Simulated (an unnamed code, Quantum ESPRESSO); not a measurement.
# Ballistic transmission: 1 layers of NaF(001) between Nb(100) leads, part 2 of 4

Aim: the zero-bias transmission with pwcond for this junction: 1 layers of NaF(001) between Nb(100) leads.

Quantum ESPRESSO 7.5; plane-wave DFT, PBE, GBRV ultrasoft pseudopotentials; cross-check by the unnamed code with PAW datasets.

So far. Step 2 (SCF with pw.x): The run needed 18 iterations to bring the estimated error under 1e-07 Ry; the largest force on any atom, held or free, is 1.43 eV/Å.

## Step 3: Transmission with pwcond.x

Level of this step: transmission by pwcond, lead and junction from one cell; plane-wave DFT, PBE, GBRV ultrasoft pseudopotentials (Quantum ESPRESSO).

prefixt takes both regions from one run: the lead from 0 to bdl, the scattering region from bdl to bds (units of alat). ikind = 1 puts the same lead on both sides. The program's T_tot counts both spins in a run without spin; the tables below give T per spin.

Input file cond.in:

```
&inputcond
  outdir = './out'
  prefixt = 'scf'
  tran_file = 'cond.dat'
  bdl = 2.0000000000
  bds = 11.4457831325
  ikind = 1
  ewind = 4.0
  epsproj = 1e-05
  nz1 = 7
  energy0 = 0.4
  denergy = -0.4
/
15
  0.00000000 0.00000000 0.01562500
  0.00000000 0.12500000 0.06250000
  0.00000000 0.25000000 0.06250000
  0.00000000 0.37500000 0.06250000
  0.00000000 0.50000000 0.03125000
  0.12500000 0.12500000 0.06250000
  0.12500000 0.25000000 0.12500000
  0.12500000 0.37500000 0.12500000
  0.12500000 0.50000000 0.06250000
  0.25000000 0.25000000 0.06250000
  0.25000000 0.37500000 0.12500000
  0.25000000 0.50000000 0.06250000
  0.37500000 0.37500000 0.06250000
  0.37500000 0.50000000 0.06250000
  0.50000000 0.50000000 0.01562500
3
```

Run with:

```sh
$ OMP_NUM_THREADS=1 mpirun -n 4 pwcond.x -in cond.in > cond.out
```

The log of the run:

```text
[banner, memory and clock lines left out]
Program PWCOND v.7.5 starts

          URL

     ./out/scf.save/

     IMPORTANT: XC functional enforced from input :
     Exchange-correlation= PBE
                           (   1   4   3   4   0   0   0)
     Any further DFT definition will be discarded
     Please, verify this is what you really want

     Check: negative core charge=   -0.000002
     Reading collected, re-writing distributed wavefunctions

===== INPUT FILE containing all the regions =====

     GEOMETRY:

     lattice parameter (alat)  =       6.2739  a.u.
     the volume                =    2826.5480 (a.u.)^3
     the cross section         =      39.3617 (a.u.)^2
     l of the unit cell        =      11.4458 (alat)
     number of atoms/cell      =           23
     number of atomic types    =            3

     crystal axes: (cart. coord. in units of alat)
               a(1) = (  1.0000  0.0000  0.0000 )
               a(2) = (  0.0000  1.0000  0.0000 )
               a(3) = (  0.0000  0.0000 11.4458 )

   Cartesian axes

     site n.     atom                  positions (alat units)
          1        Nb     tau(  1)=(  0.0000  0.0000 11.4458  )
          2        Nb     tau(  2)=(  0.5000  0.5000  0.5000  )
          3        Nb     tau(  3)=(  0.0000  0.0000  1.0000  )
          4        Nb     tau(  4)=(  0.5000  0.5000  1.5000  )
          5        Nb     tau(  5)=(  0.0000  0.0000  2.0000  )
          6        Nb     tau(  6)=(  0.5000  0.5000  2.5000  )
          7        Nb     tau(  7)=(  0.0000  0.0000  3.0000  )
          8        Nb     tau(  8)=(  0.5000  0.5000  3.5000  )
          9        Nb     tau(  9)=(  0.0000  0.0000  4.0000  )
         10        Nb     tau( 10)=(  0.5000  0.5000  4.5000  )
         11        F      tau( 11)=(  0.5000  0.5000  5.2229  )
         12        Na     tau( 12)=(  0.0000  0.0000  5.2229  )
         13        Nb     tau( 13)=(  0.5000  0.5000  5.9458  )
         14        Nb     tau( 14)=(  0.0000  0.0000  6.4458  )
         15        Nb     tau( 15)=(  0.5000  0.5000  6.9458  )
         16        Nb     tau( 16)=(  0.0000  0.0000  7.4458  )
         17        Nb     tau( 17)=(  0.5000  0.5000  7.9458  )
         18        Nb     tau( 18)=(  0.0000  0.0000  8.4458  )
         19        Nb     tau( 19)=(  0.5000  0.5000  8.9458  )
         20        Nb     tau( 20)=(  0.0000  0.0000  9.4458  )
         21        Nb     tau( 21)=(  0.5000  0.5000  9.9458  )
         22        Nb     tau( 22)=(  0.0000  0.0000 10.4458  )
         23        Nb     tau( 23)=(  0.5000  0.5000 10.9458  )

     nr1s                      =           25
     nr2s                      =           25
     nr3s                      =          300
     nr1sx                     =           25
     nr2sx                     =           25
     nr3sx                     =          300
     nr1                       =           30
     nr2                       =           30
     nr3                       =          324
     nr1x                      =           30
     nr2x                      =           30
     nr3x                      =          324

 _______________________________
  Radii of nonlocal spheres:

     type       ibeta     ang. mom.          radius (alat units)
       Nb         1         0                    0.3529
       Nb         2         0                    0.3529
       Nb         3         1                    0.3529
       Nb         4         1                    0.3529
       Nb         5         2                    0.3529
       Nb         6         2                    0.3529
       F          1         0                    0.2250
       F          2         0                    0.2250
       F          3         1                    0.2250
       F          4         1                    0.2250
       Na         1         0                    0.3216
       Na         2         0                    0.3216
       Na         3         1                    0.3216
       Na         4         1                    0.3216
       Na         5         2                    0.3216
----- General information -----

--- T calc. with identical leads (ikind=1) ---

     nrx                       =           25
     nry                       =           25
     nz1                       =            7

     energy0               =         4.0E-01
     denergy               =        -4.0E-01
     nenergy               =          3
     ecut2d                =         4.0E+01
     ewind                 =         4.0E+00
     epsproj               =         1.0E-05

     number of k_|| points=   15
                       cryst. coord.
        k(    1) = (   0.0000000   0.0000000), wk =   0.0156250
        k(    2) = (   0.0000000   0.1250000), wk =   0.0625000
        k(    3) = (   0.0000000   0.2500000), wk =   0.0625000
        k(    4) = (   0.0000000   0.3750000), wk =   0.0625000
        k(    5) = (   0.0000000   0.5000000), wk =   0.0312500
        k(    6) = (   0.1250000   0.1250000), wk =   0.0625000
        k(    7) = (   0.1250000   0.2500000), wk =   0.1250000
        k(    8) = (   0.1250000   0.3750000), wk =   0.1250000
        k(    9) = (   0.1250000   0.5000000), wk =   0.0625000
        k(   10) = (   0.2500000   0.2500000), wk =   0.0625000
        k(   11) = (   0.2500000   0.3750000), wk =   0.1250000
        k(   12) = (   0.2500000   0.5000000), wk =   0.0625000
        k(   13) = (   0.3750000   0.3750000), wk =   0.0625000
        k(   14) = (   0.3750000   0.5000000), wk =   0.0625000
        k(   15) = (   0.5000000   0.5000000), wk =   0.0156250
----- Information about left/right lead -----

     nocros                   =           18
     noins                    =           54
     norb                     =           90
     norbf                    =          345
     nrz                      =           52

      iorb      type   ibeta   ang. mom.   m       position (alat)
        1        1       1        0        1   taunew(   1)=(  0.0000  0.0000  0.0000)
        2        1       2        0        1   taunew(   2)=(  0.0000  0.0000  0.0000)
        3        1       3        1        1   taunew(   3)=(  0.0000  0.0000  0.0000)
        4        1       3        1        2   taunew(   4)=(  0.0000  0.0000  0.0000)
        5        1       3        1        3   taunew(   5)=(  0.0000  0.0000  0.0000)
        6        1       4        1        1   taunew(   6)=(  0.0000  0.0000  0.0000)
        7        1       4        1        2   taunew(   7)=(  0.0000  0.0000  0.0000)
        8        1       4        1        3   taunew(   8)=(  0.0000  0.0000  0.0000)
        9        1       5        2        1   taunew(   9)=(  0.0000  0.0000  0.0000)
[...]
317        1       4        1        3   taunew( 317)=(  0.5000  0.5000  8.9458)
      318        1       5        2        1   taunew( 318)=(  0.5000  0.5000  8.9458)
      319        1       5        2        2   taunew( 319)=(  0.5000  0.5000  8.9458)
      320        1       5        2        3   taunew( 320)=(  0.5000  0.5000  8.9458)
      321        1       5        2        4   taunew( 321)=(  0.5000  0.5000  8.9458)
      322        1       5        2        5   taunew( 322)=(  0.5000  0.5000  8.9458)
      323        1       6        2        1   taunew( 323)=(  0.5000  0.5000  8.9458)
      324        1       6        2        2   taunew( 324)=(  0.5000  0.5000  8.9458)
      325        1       6        2        3   taunew( 325)=(  0.5000  0.5000  8.9458)
      326        1       6        2        4   taunew( 326)=(  0.5000  0.5000  8.9458)
      327        1       6        2        5   taunew( 327)=(  0.5000  0.5000  8.9458)
      328        1       1        0        1   taunew( 328)=(  0.0000  0.0000  9.4458)
      329        1       2        0        1   taunew( 329)=(  0.0000  0.0000  9.4458)
      330        1       3        1        1   taunew( 330)=(  0.0000  0.0000  9.4458)
      331        1       3        1        2   taunew( 331)=(  0.0000  0.0000  9.4458)
      332        1       3        1        3   taunew( 332)=(  0.0000  0.0000  9.4458)
      333        1       4        1        1   taunew( 333)=(  0.0000  0.0000  9.4458)
      334        1       4        1        2   taunew( 334)=(  0.0000  0.0000  9.4458)
      335        1       4        1        3   taunew( 335)=(  0.0000  0.0000  9.4458)
      336        1       5        2        1   taunew( 336)=(  0.0000  0.0000  9.4458)
      337        1       5        2        2   taunew( 337)=(  0.0000  0.0000  9.4458)
      338        1       5        2        3   taunew( 338)=(  0.0000  0.0000  9.4458)
      339        1       5        2        4   taunew( 339)=(  0.0000  0.0000  9.4458)
      340        1       5        2        5   taunew( 340)=(  0.0000  0.0000  9.4458)
      341        1       6        2        1   taunew( 341)=(  0.0000  0.0000  9.4458)
      342        1       6        2        2   taunew( 342)=(  0.0000  0.0000  9.4458)
      343        1       6        2        3   taunew( 343)=(  0.0000  0.0000  9.4458)
      344        1       6        2        4   taunew( 344)=(  0.0000  0.0000  9.4458)
      345        1       6        2        5   taunew( 345)=(  0.0000  0.0000  9.4458)
 ngper, shell number =          121          20
 ngper, n2d =          121          91
---  E-Ef =    0.4000000  k =    0.0000000   0.0000000
---  ie =          1  ik =          1
 Nchannels of the left tip =            4
 Right moving states:
   k1(2pi/a)   k2(2pi/a)   E-Ef (eV)
   0.0795424   0.0000035   0.4000000
   0.2705291   0.0000021   0.4000000
  -0.3511619  -0.0000685   0.4000000
  -0.3511619  -0.0000685   0.4000000
 Left moving states:
   k1(2pi/a)   k2(2pi/a)   E-Ef (eV)
  -0.0795424   0.0000035   0.4000000
  -0.2705291   0.0000021   0.4000000
   0.3511619  -0.0000685   0.4000000
   0.3511619  -0.0000685   0.4000000

 to transmit
 Band j to band i transmissions and reflections:
    j         i     |T_ij|^2    |R_ij|^2

    1 -->     1     0.00000     1.00000
    1 -->     2     0.00000     0.00000
    1 -->     3     0.00000     0.00000
    1 -->     4     0.00000     0.00000
   Total T_j, R_j =    0.00000  1.00000

    2 -->     1     0.00000     0.00000
    2 -->     2     0.00071     0.99929
    2 -->     3     0.00000     0.00000
    2 -->     4     0.00000     0.00000
   Total T_j, R_j =    0.00071  0.99929

    3 -->     1     0.00000     0.00000
    3 -->     2     0.00000     0.00000
    3 -->     3     0.05190     0.42771
    3 -->     4     0.00000     0.52039
   Total T_j, R_j =    0.05190  0.94810

    4 -->     1     0.00000     0.00000
    4 -->     2     0.00000     0.00000
    4 -->     3     0.00000     0.52039
    4 -->     4     0.05190     0.42771
   Total T_j, R_j =    0.05190  0.94810

E-Ef(ev), T(x2 spins) =    0.4000000   0.2090148
---  E-Ef =    0.0000000  k =    0.0000000   0.0000000
---  ie =          2  ik =          1
 Nchannels of the left tip =            1
 Right moving states:
   k1(2pi/a)   k2(2pi/a)   E-Ef (eV)
   0.1969744   0.0000021   0.0000000
 Left moving states:
   k1(2pi/a)   k2(2pi/a)   E-Ef (eV)
  -0.1969744   0.0000021   0.0000000

 to transmit
 Band j to band i transmissions and reflections:
    j         i     |T_ij|^2    |R_ij|^2

    1 -->     1     0.00065     0.99935
   Total T_j, R_j =    0.00065  0.99935

E-Ef(ev), T(x2 spins) =    0.0000000   0.0012977
---  E-Ef =   -0.4000000  k =    0.0000000   0.0000000
---  ie =          3  ik =          1
 Nchannels of the left tip =            1
 Right moving states:
   k1(2pi/a)   k2(2pi/a)   E-Ef (eV)
   0.1216822   0.0000020  -0.4000000
 Left moving states:
   k1(2pi/a)   k2(2pi/a)   E-Ef (eV)
  -0.1216822   0.0000020  -0.4000000

 to transmit
 Band j to band i transmissions and reflections:
    j         i     |T_ij|^2    |R_ij|^2

    1 -->     1     0.00058     0.99942
   Total T_j, R_j =    0.00058  0.99942

E-Ef(ev), T(x2 spins) =   -0.4000000   0.0011652
 ngper, shell number =          127          63
 ngper, n2d =          127          91
[... further energies and points left out ...]
---  E-Ef =    0.4000000  k =    0.5000000   0.5000000
---  ie =          1  ik =         15
 Nchannels of the left tip =            2
 Right moving states:
   k1(2pi/a)   k2(2pi/a)   E-Ef (eV)
   0.4496867  -0.0000265   0.4000000
   0.4496867  -0.0000265   0.4000000
 Left moving states:
   k1(2pi/a)   k2(2pi/a)   E-Ef (eV)
  -0.4496867  -0.0000265   0.4000000
  -0.4496867  -0.0000265   0.4000000

 to transmit
 Band j to band i transmissions and reflections:
    j         i     |T_ij|^2    |R_ij|^2

    1 -->     1     0.04039     0.77121
    1 -->     2     0.00000     0.18839
   Total T_j, R_j =    0.04039  0.95961

    2 -->     1     0.00000     0.18839
    2 -->     2     0.04039     0.77121
   Total T_j, R_j =    0.04039  0.95961

E-Ef(ev), T(x2 spins) =    0.4000000   0.1615796
---  E-Ef =    0.0000000  k =    0.5000000   0.5000000
---  ie =          2  ik =         15
 Nchannels of the left tip =            2
 Right moving states:
   k1(2pi/a)   k2(2pi/a)   E-Ef (eV)
   0.3490012  -0.0000286   0.0000000
   0.3490012  -0.0000286   0.0000000
 Left moving states:
   k1(2pi/a)   k2(2pi/a)   E-Ef (eV)
  -0.3490012  -0.0000286   0.0000000
  -0.3490012  -0.0000286   0.0000000

 to transmit
 Band j to band i transmissions and reflections:
    j         i     |T_ij|^2    |R_ij|^2

    1 -->     1     0.04207     0.01322
    1 -->     2     0.00000     0.94471
   Total T_j, R_j =    0.04207  0.95793

    2 -->     1     0.00000     0.94471
    2 -->     2     0.04207     0.01322
   Total T_j, R_j =    0.04207  0.95793

E-Ef(ev), T(x2 spins) =    0.0000000   0.1682857
---  E-Ef =   -0.4000000  k =    0.5000000   0.5000000
---  ie =          3  ik =         15
 Nchannels of the left tip =            2
 Right moving states:
   k1(2pi/a)   k2(2pi/a)   E-Ef (eV)
   0.2376194  -0.0000317  -0.4000000
   0.2376194  -0.0000317  -0.4000000
 Left moving states:
   k1(2pi/a)   k2(2pi/a)   E-Ef (eV)
  -0.2376194  -0.0000317  -0.4000000
  -0.2376194  -0.0000317  -0.4000000

 to transmit
 Band j to band i transmissions and reflections:
    j         i     |T_ij|^2    |R_ij|^2

    1 -->     1     0.04428     0.41421
    1 -->     2     0.00000     0.54151
   Total T_j, R_j =    0.04428  0.95572

    2 -->     1     0.00000     0.54151
    2 -->     2     0.04428     0.41421
   Total T_j, R_j =    0.04428  0.95572

E-Ef(ev), T(x2 spins) =   -0.4000000   0.1771398
   T_tot     0.40000      0.10479E+00
   T_tot     0.00000      0.27682E+00
   T_tot    -0.40000      0.21990E+00

Note: The following floating-point exceptions are signalling: IEEE_UNDERFLOW_FLAG
Note: The following floating-point exceptions are signalling: IEEE_UNDERFLOW_FLAG
Note: The following floating-point exceptions are signalling: IEEE_UNDERFLOW_FLAG
Note: The following floating-point exceptions are signalling: IEEE_UNDERFLOW_FLAG
```

The run finished, but its numbers are not taken as the system's. The fault: channel counts that differ from the second code's on over 12 % of the mesh's weight.

(Continued in part 3 of 4.)

[Logs are printed without paths, hosts, clocks, repeated set-up lines and the standing remarks that a program may print on its own settings, such as how far it seeks lower states.]

[Hosts, paths, dates, database ids (printed as entryN), source tags and the programs' standing remarks are cut or masked in the printed files.]

[Maps of the electrostatic potential energy from the unnamed code leave out the sawtooth potential of an applied field or a dipole correction, so their vacuum need not be flat; planar profiles and work functions include it.]
